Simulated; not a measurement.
# 2H-GdCl2 monolayer in a perpendicular field, part 2 of 2

What dipole does a perpendicular field induce in the 2H-GdCl2 monolayer? A positive field points along +c.

Plane-wave DFT, PBE-D3(BJ), built-in PAW.

So far. Step 2 (Relaxation): The lattice constant a goes from 3.818 to 3.768 Å.

### Step 3. Atoms held, field 0

A sawtooth potential applies the field, turning back in the middle of the vacuum. With the dipole correction the typed value is the field outside the slab. The induced dipole is small, so the SCF threshold is tight.

The cell differs from the one that the last finished run ended in (c 38.574 → 21.462 Å).

File input.yaml:

```yaml
crystal:
  lattice:
    - [3.7677348871, 0.0, 0.0]
    - [-1.8838674435, 3.2629541269, 0.0]
    - [0.0, 0.0, 21.4615120563]
  atoms:
    - { symbol: Cl, position: [0.3333333333, 0.6666666667, 0.4193553547], spin: 0.01 }
    - { symbol: Gd, position: [0.0, 0.0, 0.5], spin: 7.12 }
    - { symbol: Cl, position: [0.3333333333, 0.6666666667, 0.5806446453], spin: 0.01 }
magnetization:
  spin_polarized: true
kpoints:
  mp_grid: { grid: [12, 12, 1] }
  band_path:
    path: [[0, 0, 0], [0.5, 0, 0], [0.33333333, 0.33333333, 0], [0, 0, 0]]
    npoints: 16
hamiltonian:
  xc: pbe
  dispersion: d3bj
scf:
  occupations: { method: fermi_dirac, width: 0.02585 }
  convergence: { dr2_threshold: 1.0e-10 }
efield:
  axis: 3
  dipole_correction: true
  ramp_position: 0.97
  ramp_width: 0.06
  amplitude: 0
output:
  dos: { projected: true, e_range: [-6, 5] }
  write_potential: true
  write_density: true
  volumetric_format: npy
  elf: true
```

The run is started by

```sh
> dft run input.yaml --threads 2 --pin off --max-ram 3072MiB --backend cpu --events-out ev --progress --plain --runs-dir out
```

Numbers of over 12 decimals in the logs are rounded to 6 here.

Log:

```text
Gd: projections on atomic orbitals take those of the free atom [Kr 4d10] 4f7 5s2 5p6 5d1 6s2, of charge +0.00 (hamiltonian.pseudopotentials.projection_atoms); the dataset's partial waves leave at most 2.5e-4 of an orbital's norm unspanned inside its sphere
[...]
Crystal: 3 atoms, lattice volume = 263.847 Å³
Basis set: ecut = 420 eV, 5171 PW (Γ)
Bands: 24, of which v1, the nominal top of the filled ones, is band 16 counted from 1 (15 counted from 0)
Symmetry: 6 space group operations
k-points: 19 of 144 (time reversal used)
[...]
Starting moments: Σ|m| = 7.14 μB on 3 of 3 sites
[...]
SCF iter   1: F=—  HF=-11496.932580 eV  |F-HF|=—  |Δ(HF+E_count)|=         —  Δρ=1.05e-2 (↑6.96e-3 ↓1.05e-2)  dr2=1.02e0  dr2_m=8.95e-2  M=7.334 μB ∫|m|=7.370 μB  β_m=1.00  ethr=3.10e-3  p=0.000 e·Å  D=2.18e-14 V/Å  ΔV_dip=-0.00 eV  dr2_dipole=1.78e-9  V_vac-E_F(+/−)=5.12/5.12 eV  ⟨swp⟩=7.8  Hψ=4793  notcnv=0
[...]
efield: sawtooth ramp at fractional position 0.9700 (set: `efield.ramp_position`, or a place that a band, a saddle search or an elastic batch's reference lends), width 0.0600; the density the first Hamiltonian is built on has a dipole p = 0.000 e·Å; the dipole correction subtracts the counter field D = 2.18e-14 V/Å, which shifts the + side's vacuum level by -0.00 eV against the − side's; the planar-averaged density in the ramp window peaks in size at 4.9e-8 e/Å³
[...]
SCF iter   2: F=—  HF=-11497.319729 eV  |F-HF|=—  |Δ(HF+E_count)|=   3.87e-1  Δρ=4.65e-3 (↑3.81e-3 ↓4.65e-3)  dr2=2.71e-1  dr2_m=6.60e-3  M=7.495 μB ∫|m|=7.539 μB  β_m=0.46  ethr=3.10e-3  p=-0.000 e·Å  D=-1.02e-6 V/Å  ΔV_dip=0.00 eV  dr2_dipole=1.78e-11  V_vac-E_F(+/−)=4.60/4.60 eV  ⟨swp⟩=2.5  Hψ=1783  notcnv=0  defer=14
density mixer auto → msr1: a metal under ldos (density of states about μ 2.68 of a free-electron gas's, 12 screened modes)
SCF iter   3: F=—  HF=-11497.830762 eV  |F-HF|=—  |Δ(HF+E_count)|=   5.11e-1  Δρ=2.42e-3 (↑2.42e-3 ↓1.96e-3)  dr2=1.89e-2  dr2_m=5.08e-3  M=7.586 μB ∫|m|=7.647 μB  β_m=0.72  ethr=8.46e-4  p=0.000 e·Å  D=6.16e-7 V/Å  ΔV_dip=-0.00 eV  dr2_dipole=3.50e-12  V_vac-E_F(+/−)=4.22/4.22 eV  ⟨swp⟩=3.1  Hψ=1810  notcnv=0  defer=14
[...]
SCF iter  15: F=-11497.942481 eV  HF=-11497.942481 eV  |F-HF|=1.27e-11  |Δ(HF+E_count)|=  1.27e-11  Δρ=2.30e-8 (↑1.19e-8 ↓2.30e-8)  dr2=1.99e-12  dr2_m=2.65e-13  M=7.809 μB ∫|m|=7.866 μB  ethr=1.00e-12  p=0.000 e·Å  D=5.83e-8 V/Å  ΔV_dip=-0.00 eV  dr2_dipole=3.83e-14  V_vac-E_F(+/−)=4.32/4.32 eV  ⟨swp⟩=4.4  Hψ=2291  notcnv=0
SCF 1 converged in 15 iterations: F = -11497.942481 eV  dr2 = 1.99e-12
[...]
the search or the solves at the SCF's close seem to have found levels that the self-consistency loop had missed (the run counts 2). By its estimate they hold under 1e-12 electrons; where the run keeps them, the occupations were computed again with them
[...]
NSCF: frozen V_eff on 49 k-points
efield: sawtooth ramp at fractional position 0.9700 (kept from the solve that this one continues, or follows in the run), width 0.0600; the density the first Hamiltonian is built on has a dipole p = 0.000 e·Å; the dipole correction subtracts the counter field D = 5.83e-8 V/Å, which shifts the + side's vacuum level by -0.00 eV against the − side's; the planar-averaged density in the ramp window peaks in size at 4.8e-8 e/Å³
SCF converged after 15 iterations
Magnetization: 7.8087 μB (19.9043 up, 12.0957 down)
Absolute magnetization: 7.8645 μB (∫|ρ↑−ρ↓|, with the PAW one-centre terms)
[...]
Per-site moments (μB) at R_I (Å): [(0.011194, 1.146680), (7.138972, 1.146680), (0.011194, 1.146680)]
Free energy (F): -11497.942481 eV
[...]
Internal energy: -11497.932442 eV  (E = F + TS)
E sigma→0 (E₀):  -11497.937461 eV
Entropy (-TS):   -0.010039 eV (-3.346 meV/atom)
Fermi energy:    -0.526606 eV
Dipole field:    D = -0.000000 V/Å  (p = -0.000000 e·Å, saw-weighted, corrected)
Work function:   Φ+ = 4.3174 eV   Φ− = 4.3174 eV
Levels:          The Fermi level and band energies are counted from a zero that moves with the ramp; work functions are not
[...]
--- Band table (eV; the first three rows and the last of 38) ---
  k-point 0 ↑: bands = [... 12 lower, -5.5576, -5.5145, -5.0193, -5.0193, -4.7289, -4.5911, -4.5911, -0.3302, ... 4 higher]
  k-point 1 ↑: bands = [... 12 lower, -5.5456, -5.5266, -5.1486, -4.9905, -4.8017, -4.6430, -4.6072, -0.3927, ... 4 higher]
  k-point 2 ↑: bands = [... 12 lower, -5.5528, -5.5179, -5.3950, -4.9892, -4.9233, -4.7800, -4.6586, -0.5988, ... 4 higher]
  k-point 18 ↓: bands = [... 12 lower, -0.4330, -0.4123, -0.4118, -0.3734, -0.3486, -0.2989, -0.2581, 1.4135, ... 4 higher]
```

The job ended after 32 s (2 threads of Arm Neoverse V1, shared host; peak memory 0.62 GiB; 63 s of CPU time).

In the SCF lines HF is the Harris–Foulkes energy and dr2 the Hartree energy of the density residual, in eV; the loop may stop once dr2 is under the threshold and the program's other checks hold. Hψ counts applications of the Hamiltonian.

Numbers from this step:

```
energy at zero smearing   : -11497.9375 eV
total moment              : 7.809 μB
site moments              : 0.01119, 7.139, 0.01119 μB
work function, upper face : 4.317 eV
dipole along the normal   : -2.49e-7 e·Å
```

Running mean over a fixed 2.5 Å (it still follows the layers) of the planar mean; the ramp of the sawtooth is left out. Table of electron's electrostatic potential energy less the Fermi level by z:

| z (Å) | electron's electrostatic potential energy less the Fermi level (eV) |
| --- | --- |
| 2.98 | 4.32 |
| 3.43 | 4.32 |
| 3.88 | 4.32 |
| 4.17 | 4.32 |
| 4.62 | 4.32 |
| 5.07 | 4.32 |
| 5.51 | 4.32 |
| 5.96 | 4.31 |
| 6.26 | 4.29 |
| 6.71 | 4.19 |
| 7.15 | 3.70 |
| 7.60 | 2.27 |
| 8.05 | 0.373 |
| 8.50 | -1.23 |
| 8.79 | -2.34 |
| 9.24 | -4.66 |
| 9.69 | -7.05 |
| 10.13 | -8.05 |
| 10.58 | -7.77 |
| 10.88 | -7.77 |
| 11.33 | -8.05 |
| 11.77 | -7.05 |
| 12.22 | -4.66 |
| 12.67 | -2.34 |
| 12.97 | -1.23 |
| 13.41 | 0.373 |
| 13.86 | 2.27 |
| 14.31 | 3.70 |
| 14.75 | 4.19 |
| 15.20 | 4.29 |
| 15.50 | 4.31 |
| 15.95 | 4.32 |
| 16.39 | 4.32 |
| 16.84 | 4.32 |
| 17.29 | 4.32 |
| 17.59 | 4.32 |
| 18.03 | 4.32 |
| 18.48 | 4.32 |

The density of states has structure finer than the step of the table below, so its rows give means over 0.25 eV, whole bins alone (the curve runs from -6 to 1.99 eV). Peaks (eV: height): total -5.280: 31.8, -5.090: 39.6, -4.950: 37.5, -4.460: 18.3, 0.120: 63.1, 0.180: 38.8, 0.260: 47.1; up -5.940: 5.99, -5.480: 8.13, -5.280: 24.7, -5.200: 14.0, -5.090: 38.5, -4.950: 35.3, -4.290: 10.9; down -4.900: 13.7, -4.460: 13.3, 0.120: 62.7, 0.180: 38.6, 0.260: 47.1.

Table of density of states by energy, zero at the Fermi level; means over each step; values in states/eV a cell:

| energy (eV) | total | up | down |
| --- | --- | --- | --- |
| -5.75 | 6.26 | 3.04 | 3.22 |
| -5.50 | 6.99 | 4.77 | 2.22 |
| -5.25 | 14.3 | 11.0 | 3.33 |
| -5.00 | 18.8 | 16.0 | 2.74 |
| -4.75 | 7.04 | 3.90 | 3.14 |
| -4.50 | 9.09 | 3.51 | 5.58 |
| -4.25 | 7.88 | 5.87 | 2.01 |
| -4.00 | 0.553 | 0.553 | 0 |
| -3.75 | 0 | 0 | 0 |
| -3.50 | 0 | 0 | 0 |
| -3.25 | 0 | 0 | 0 |
| -3.00 | 0 | 0 | 0 |
| -2.75 | 0 | 0 | 0 |
| -2.50 | 0 | 0 | 0 |
| -2.25 | 0 | 0 | 0 |
| -2.00 | 0 | 0 | 0 |
| -1.75 | 0 | 0 | 0 |
| -1.50 | 0 | 0 | 0 |
| -1.25 | 0 | 0 | 0 |
| -1.00 | 0 | 0 | 0 |
| -0.75 | 0 | 0 | 0 |
| -0.50 | 1.52 | 1.52 | 0 |
| -0.25 | 1.69 | 1.69 | 0 |
| 0.00 | 10.2 | 0.713 | 9.50 |
| 0.25 | 25.5 | 0.0880 | 25.4 |
| 0.50 | 0 | 0 | 0 |
| 0.75 | 0 | 0 | 0 |
| 1.00 | 0.609 | 0 | 0.609 |
| 1.25 | 1.60 | 0 | 1.60 |
| 1.50 | 1.36 | 0.00831 | 1.35 |
| 1.75 | 1.20 | 0.835 | 0.366 |

Projected DOS per atom over height of the atomic layer and energy from the Fermi level. Layers: Cl Gd Cl from below.

Values in states/eV, 22 rows by 3 columns, each cell a mean:
```
 0.1  0.9  0.1
 0.1  1.3  0.1
 0.0  0.9  0.0
 0.0  0.0  0.0
 0.0  9.1  0.0
 0.1 10.5  0.1
 0.1  1.7  0.1
 0.0  0.1  0.0
 0.0  0.0  0.0
 0.0  0.0  0.0
 0.0  0.0  0.0
 0.0  0.0  0.0
 0.0  0.0  0.0
 0.0  0.0  0.0
 0.0  0.0  0.0
 0.0  0.0  0.0
 0.4  0.2  0.4
 4.1  1.7  4.1
 2.6  2.1  2.6
 1.6 13.4  1.6
 2.8  3.8  2.8
 2.2  1.2  2.2
```
Columns: height of the atomic layer (Å) from 9 to 12.5; rows upwards: energy from the Fermi level (eV) from -5.96 to 1.96.

Projected DOS per atom, spin up over height of the atomic layer and energy from the Fermi level. Layers: Cl Gd Cl from below.

Values in states/eV, 22 rows by 3 columns, each cell a mean:
```
 0.1  0.7  0.1
 0.0  0.0  0.0
 0.0  0.0  0.0
 0.0  0.0  0.0
 0.0  0.0  0.0
 0.1  0.6  0.1
 0.1  1.7  0.1
 0.0  0.1  0.0
 0.0  0.0  0.0
 0.0  0.0  0.0
 0.0  0.0  0.0
 0.0  0.0  0.0
 0.0  0.0  0.0
 0.0  0.0  0.0
 0.0  0.0  0.0
 0.0  0.0  0.0
 0.4  0.2  0.4
 1.9  1.4  1.9
 0.9  1.8  0.9
 0.8 13.2  0.8
 1.5  3.3  1.5
 1.0  0.7  1.0
```
Columns: height of the atomic layer (Å) from 9 to 12.5; rows upwards: energy from the Fermi level (eV) from -5.96 to 1.96.

Projected DOS per atom, spin down over height of the atomic layer and energy from the Fermi level. Layers: Cl Gd Cl from below.

Ten even steps from '_' (0.0 states/eV) to '@' (9.9 states/eV), each cell a mean:
```
______
__..__
______
______
__@@__
__@@__
______
______
______
______
______
______
______
______
______
______
______
::__::
..__..
______
..__..
..__..
```
Columns: height of the atomic layer (Å) from 9 to 12.5; rows upwards: energy from the Fermi level (eV) from -5.96 to 1.96.

Deep bands are left out, so band numbers here count from the lowest band kept and differ from the log's. The electronic bands at the labelled points (eV, zero at the Fermi level; # counts the bands kept):

| point | up #14 | up #15 | up #16 | up #17 | down #7 | down #8 | down #9 | down #10 |
| --- | --- | --- | --- | --- | --- | --- | --- | --- |
| Γ | 0.20 | 1.60 | 1.67 | 1.67 | -0.02 | 0.17 | 0.17 | 0.24 |
| halfway | -0.33 | 2.17 | 2.47 | 2.47 | 0.07 | 0.14 | 0.16 | 0.16 |
| M | -0.54 | 2.77 | 3.38 | 3.84 | 0.08 | 0.13 | 0.15 | 0.20 |
| halfway | -0.27 | 2.87 | 3.18 | 3.70 | 0.09 | 0.12 | 0.13 | 0.19 |
| K | 0.10 | 2.41 | 3.32 | 3.57 | 0.09 | 0.11 | 0.11 | 0.15 |
| halfway | -0.34 | 1.99 | 2.70 | 3.03 | 0.09 | 0.11 | 0.14 | 0.18 |
| Γ | 0.20 | 1.60 | 1.67 | 1.67 | -0.02 | 0.17 | 0.17 | 0.24 |

Spin density in the ca plane at fractional y = 0.667, with atoms of Cl within 0.2 Å of it.

Ten even steps from '0' (-0.01 e/Å³) to '9' (0.10 e/Å³), each cell a mean:
```
11111111111111111111112588521111111111111111
11111111111111111111113699631111111111111111
11111111111111111111112588521111111111111111
11111111111111111111112355321111111111111111
11111111111111111111111222211111111111111111
11111111111111111111000111100011111111111111
11111111111111111121100011100112111111111111
11111111111111111111000111100011111111111111
11111111111111111111111233211111111111111111
11111111111111111111112355421111111111111111
```
Columns run along c (16.0 Å, from fractional 0.09 to 0.83 of the cell), rows up along a (3.8 Å). Atoms in or near the plane, at fractional coordinates: Cl at (0.42, 0.33), Cl at (0.58, 0.33).

Valence density in the ca plane at fractional y = 0.667, with atoms of Cl within 0.2 Å of it. It is the smooth field of the valence electrons, not physical close to the nuclei.

Ten even steps from '0' (0.0 e/Å³) to '9' (1.6 e/Å³), each cell a mean:
```
00000000000000000000000122100000000000000000
00000000000000000000000122100000000000000000
00000000000000000000000112100000000000000000
00000000000000000012221111112221000000000000
00000000000000000147762100125774100000000000
00000000000000000279895100159898200000000000
00000000000000000396396200159369300000000000
00000000000000000279994100149997200000000000
00000000000000000135652100124663100000000000
00000000000000000001111111111111000000000000
```
Columns run along c (16.0 Å, from fractional 0.09 to 0.83 of the cell), rows up along a (3.8 Å). Atoms in or near the plane, at fractional coordinates: Cl at (0.42, 0.33), Cl at (0.58, 0.33).

Electrostatic potential energy in the ca plane at fractional y = 0.667, with atoms of Cl within 0.2 Å of it. With pseudopotentials it is smooth inside the atoms' cores, unlike the true potential.

Values in eV, 6 rows by 16 columns, each cell a mean:
```
  4   4   4   4   4   4   3   1  -7  -9   0   3   4   4   4   4
  4   4   4   4   4   4   3   1  -6  -7   0   3   4   4   4   4
  4   4   4   4   4   4  -2 -14  -3  -2 -12  -5   3   4   4   4
  4   4   4   4   4   4 -15 -43  -6  -2 -38 -25   3   4   4   4
  4   4   4   4   4   4 -12 -38  -4  -1 -33 -20   3   4   4   4
  4   4   4   4   4   4   1  -5  -3  -4  -5  -1   4   4   4   4
```
Columns run along c (16.0 Å, from fractional 0.09 to 0.83 of the cell; values clipped at the 3rd and 97th percentile), rows up along a (3.8 Å). Atoms in or near the plane, at fractional coordinates: Cl at (0.42, 0.33), Cl at (0.58, 0.33).

The work function of the upper face is 4.32 eV.

### Step 4. Atoms held, field 0.1 V/Å

input.yaml: that of step 3 with these lines changed.

```diff
@@ -25,7 +25,6 @@
   dipole_correction: true
-  ramp_position: 0.97
-  ramp_width: 0.06
-  amplitude: 0
+  ramp_position: 0.9404
+  ramp_width: 0.1193
+  amplitude: 0.1
 output:
-  dos: { projected: true, e_range: [-6, 5] }
   write_potential: true
@@ -33,2 +32 @@
   volumetric_format: npy
-  elf: true
```

Log:

```text
[...]
Crystal: 3 atoms, lattice volume = 263.847 Å³
Basis set: ecut = 420 eV, 5171 PW (Γ)
Bands: 24, of which v1, the nominal top of the filled ones, is band 16 counted from 1 (15 counted from 0)
Symmetry: 6 space group operations
k-points: 19 of 144 (time reversal used)
[...]
Starting moments: Σ|m| = 7.14 μB on 3 of 3 sites
[...]
k-point 1 ↑: bands = [... 12 lower, -5.5459, -5.5270, -5.1498, -4.9921, -4.8014, -4.6420, -4.6069, -0.3931, ... 4 higher]
  k-point 2 ↑: bands = [... 12 lower, -5.5532, -5.5184, -5.3957, -4.9889, -4.9267, -4.7771, -4.6585, -0.5991, ... 4 higher]
  k-point 18 ↓: bands = [... 12 lower, -0.4333, -0.4130, -0.4119, -0.3738, -0.3490, -0.2993, -0.2585, 1.4131, ... 4 higher]
[key lines of the parts left out:]
SCF converged after 15 iterations
Magnetization: 7.8087 μB (19.9043 up, 12.0957 down)
Free energy (F): -11497.944013 eV
Fermi energy:    -0.526986 eV
Dipole field:    D = 0.021019 V/Å  (p = 0.030648 e·Å, saw-weighted, corrected)
```

It took 32 s on 2 threads; peak memory 0.62 GiB.

The dipole is 0.0306 e·Å.

### Step 5. Single point, field -0.1 V/Å

input.yaml: that of step 4 with these lines changed.

```diff
@@ -27,3 +27,3 @@
   ramp_width: 0.1193
-  amplitude: 0.1
+  amplitude: -0.1
 output:
```

Log:

```text
[...]
Crystal: 3 atoms, lattice volume = 263.847 Å³
Basis set: ecut = 420 eV, 5171 PW (Γ)
Bands: 24, of which v1, the nominal top of the filled ones, is band 16 counted from 1 (15 counted from 0)
Symmetry: 6 space group operations
k-points: 19 of 144 (time reversal used)
[...]
Starting moments: Σ|m| = 7.14 μB on 3 of 3 sites
[...]
k-point 1 ↑: bands = [... 12 lower, -5.5458, -5.5268, -5.1496, -4.9920, -4.8012, -4.6418, -4.6067, -0.3930, ... 4 higher]
  k-point 2 ↑: bands = [... 12 lower, -5.5531, -5.5182, -5.3955, -4.9887, -4.9265, -4.7769, -4.6584, -0.5990, ... 4 higher]
  k-point 18 ↓: bands = [... 12 lower, -0.4332, -0.4129, -0.4117, -0.3736, -0.3488, -0.2991, -0.2584, 1.4133, ... 4 higher]
[key lines of the parts left out:]
SCF converged after 16 iterations
Magnetization: 7.8087 μB (19.9043 up, 12.0957 down)
Free energy (F): -11497.944013 eV
Fermi energy:    -0.526819 eV
Dipole field:    D = -0.021020 V/Å  (p = -0.030649 e·Å, saw-weighted, corrected)
```

Elapsed: 32 s, on 2 threads; peak memory 0.62 GiB; 63 s of CPU time.

The dipole is -0.0306 e·Å.

### Step 6. Response, atoms held

This step: plane-wave DFT, PBE-D3(BJ), built-in PAW; response to a field along the normal, atoms held.

The dipoles give the slope, and the difference of two potentials shows where the field is screened.

This step gave:

```
equivalent conductor thickness p/(ε₀AE) : 4.511 Å
distance between the outer atoms        : 3.462 Å
```

The dipole of the cell by applied field:

| applied field (V/Å) | dipole of the cell (e·Å) |
| --- | --- |
| -0.1000 | -0.0306 |
| 0.0000 | -2.5e-7 |
| 0.1000 | 0.0306 |

The total moment stays at 7.81 μB for applied field from -0.1 to 0.1 V/Å.

Local field over the applied field, running mean. From the potentials at -0.1 and 0.1 V/Å; running mean over 2.5 Å. Table of local field over applied field by z:

z (Å), local field over applied field and a bar from the least value:
```
      4.5      1.000 ##############################
      5.0      0.999 ##############################
      5.5      0.996 ##############################
      6.0      0.986 #############################
      6.5      0.956 ############################
      7.0      0.882 ##########################
      7.5      0.751 #####################
      8.0      0.591 ###############
      8.5      0.430 #########
      9.0      0.297 ####
      9.5      0.210 #
     10.0      0.181 
     10.5      0.180 
     11.0      0.180 
     11.5      0.181 
     12.0      0.215 #
     12.5      0.305 #####
     13.0      0.442 ##########
     13.5      0.603 ###############
     14.0      0.763 #####################
     14.5      0.889 ##########################
     15.0      0.960 #############################
     15.5      0.987 ##############################
     16.0      0.996 ##############################
     16.5      0.999 ##############################
     17.0      1.000 ##############################
```

Electrons, planar mean, per unit field. The induced electron density by z:

| z (Å) | induced electron density (e/Å³ per V/Å) |
| --- | --- |
| 4.5 | 1.1e-6 |
| 5.0 | 4.1e-6 |
| 5.5 | 1.5e-5 |
| 6.0 | 5.5e-5 |
| 6.5 | 1.9e-4 |
| 7.0 | 5.9e-4 |
| 7.5 | 0.00166 |
| 8.0 | 0.00330 |
| 8.5 | 0.00269 |
| 9.0 | 9.1e-4 |
| 9.5 | -1.2e-4 |
| 10.0 | -4.6e-4 |
| 10.5 | 9.0e-5 |
| 11.0 | -1.0e-4 |
| 11.5 | 5.2e-4 |
| 12.0 | 2.5e-5 |
| 12.5 | -0.00101 |
| 13.0 | -0.00284 |
| 13.5 | -0.00320 |
| 14.0 | -0.00154 |
| 14.5 | -5.5e-4 |
| 15.0 | -1.7e-4 |
| 15.5 | -4.9e-5 |
| 16.0 | -1.4e-5 |
| 16.5 | -3.7e-6 |
| 17.0 | -1.0e-6 |

By hand: between -0.1 and 0.1 V/Å the dipole changes by 0.06130 e·Å, a slope of 0.3065 e·Å²/V. A perfect conductor of thickness t has p = ε₀AEt, so t = 180.95 × 0.3065 / 12.294 = 4.51 Å (e/ε₀ = 180.95 V·Å, A in Å²).

The induced dipole is that of a conductor 4.51 Å thick.

### Step 7. Outcome

| Property | Result |
| --- | --- |
| gap without field | none |
| work function, upper face | 4.32 eV |
| equivalent conductor thickness, atoms held | 4.51 Å |

The induced dipole equals that of a perfect conductor 4.51 Å thick, while the outer atoms lie 3.46 Å apart. There is no gap over 0.03 eV, with or without the field. For an open d or f shell that can be the fault of a semilocal functional without a Hubbard term. The magnetic order is the one reached from the typed start; other orders were not compared. Spin-orbit coupling is left out, which matters for the bands of elements this heavy.

[Logs are printed without paths, hosts, clocks, repeated set-up lines and the standing remarks that a program may print on its own settings, such as how far it seeks lower states.]

[Hosts, paths, dates, database ids (printed as entryN), source tags and the programs' standing remarks are cut or masked in the printed files.]

[Maps of the electrostatic potential energy from the program leave out the sawtooth potential of an applied field or a dipole correction, so their vacuum need not be flat; planar profiles and work functions include it.]

[The density of states shown here was stored with 400 of the rows of the run's finer table, so its peaks can read low, often by over a quarter, or be missed, and its means over a window can be off by a tenth or more.]
